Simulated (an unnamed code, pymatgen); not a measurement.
## An unknown phase: cell and symmetry from its lines

Radiation: neutrons of λ = 1.622 Å (absorption by In left out). One phase. Its formula is TaIn.

Simulated with pymatgen: kinematic powder neutron diffraction, constant wavelength, bound coherent scattering lengths of natural elements, Lorentz factor 1/(sin² θ cos θ), nuclear scattering alone; isotropic B of 0.69 Å² (Ta) and 1.05 Å² (In). In this Laue class inequivalent planes fall at the same angle; a line is named by one strong member, which may differ between radiations. Listed are lines of intensity 0.5 or more between 10° and 90°.

```csv
2θ (°),d (Å),I
18.973,4.9206,9.0
36.444,2.5935,7.7
38.157,2.4812,100.0
38.493,2.4603,32.8
44.448,2.1442,74.5
48.734,1.9657,4.6
59.024,1.6463,3.3
59.267,1.6402,1.1
64.442,1.5210,37.6
64.904,1.5114,37.1
67.847,1.4532,5.3
76.358,1.3120,2.3
77.423,1.2968,27.7
77.637,1.2938,55.2
78.065,1.2878,27.4
81.645,1.2406,25.6
82.488,1.2301,8.4
84.780,1.2030,2.0
85.409,1.1958,2.0
```

Q: What are the crystal system, the lattice parameters and the possible space groups?

The lines index on hexagonal axes, where 1/d² = 4(h² + hk + k²)/(3a²) + l²/c². Least squares over the listed lines gives 4/(3a²) = 0.144079 and 1/c² = 0.004589 Å⁻².

```
2θ (°)  1/d² obs     hkl  1/d² calc
18.973   0.04130     003    0.04130
36.444   0.14867     101    0.14867
38.157   0.16244     012    0.16243
38.493   0.16520     006    0.16520
44.448   0.21750     104    0.21750
48.734   0.25881     015    0.25880
59.024   0.36894     107    0.36894
59.267   0.37171     009    0.37171
64.442   0.43223     110    0.43224
64.904   0.43777     018    0.43778
67.847   0.47354     113    0.47354
76.358   0.58090     021    0.58090
77.423   0.59467     202    0.59467
77.637   0.59744     116    0.59744
78.065   0.60299  1 0 10    0.60298
81.645   0.64974     024    0.64974
82.488   0.66082  0 0 12    0.66082
84.780   0.69104     205    0.69104
85.409   0.69935  0 1 11    0.69935
```

Cell: a = 3.0421 Å, c = 14.7618 Å; volume 118.3 Å³.

All indices obey -h+k+l=3n, so the lattice is rhombohedrally centred (R). The space group sets no further condition on zones or rows. Absences alone leave R3, R-3, R32, R3m and R-3m; intensities must choose among them.

In the model, 3 formula units of TaIn fill the cell, 19.7 Å³ a site, density 12.45 g/cm³.

The pattern was computed from this structure, TaIn, R-3m (no. 166):

```csv
site,atom,x,y,z
3b,Ta,2/3,1/3,5/6
3a,In,0,0,0
```

A made-up structure: cell and coordinates come from a r2SCAN relaxation of a made-up starting structure.

Wall times of the underlying runs (TaIn), all on 4 threads of Arm Neoverse N1, shared host:

| program | run | level | atoms | k-mesh | cutoff | wall time |
| --- | --- | --- | --- | --- | --- | --- |
| pymatgen | neutron powder pattern | – | – | – | – | 2.1 s |
| unnamed code | cell relaxation | r2SCAN | 2 | 10×10×10 | 500 eV | 21 s |

[Logs are printed without paths, hosts, clocks, repeated set-up lines and the standing remarks that a program may print on its own settings, such as how far it seeks lower states.]

[A formula made up here can match a known compound.]
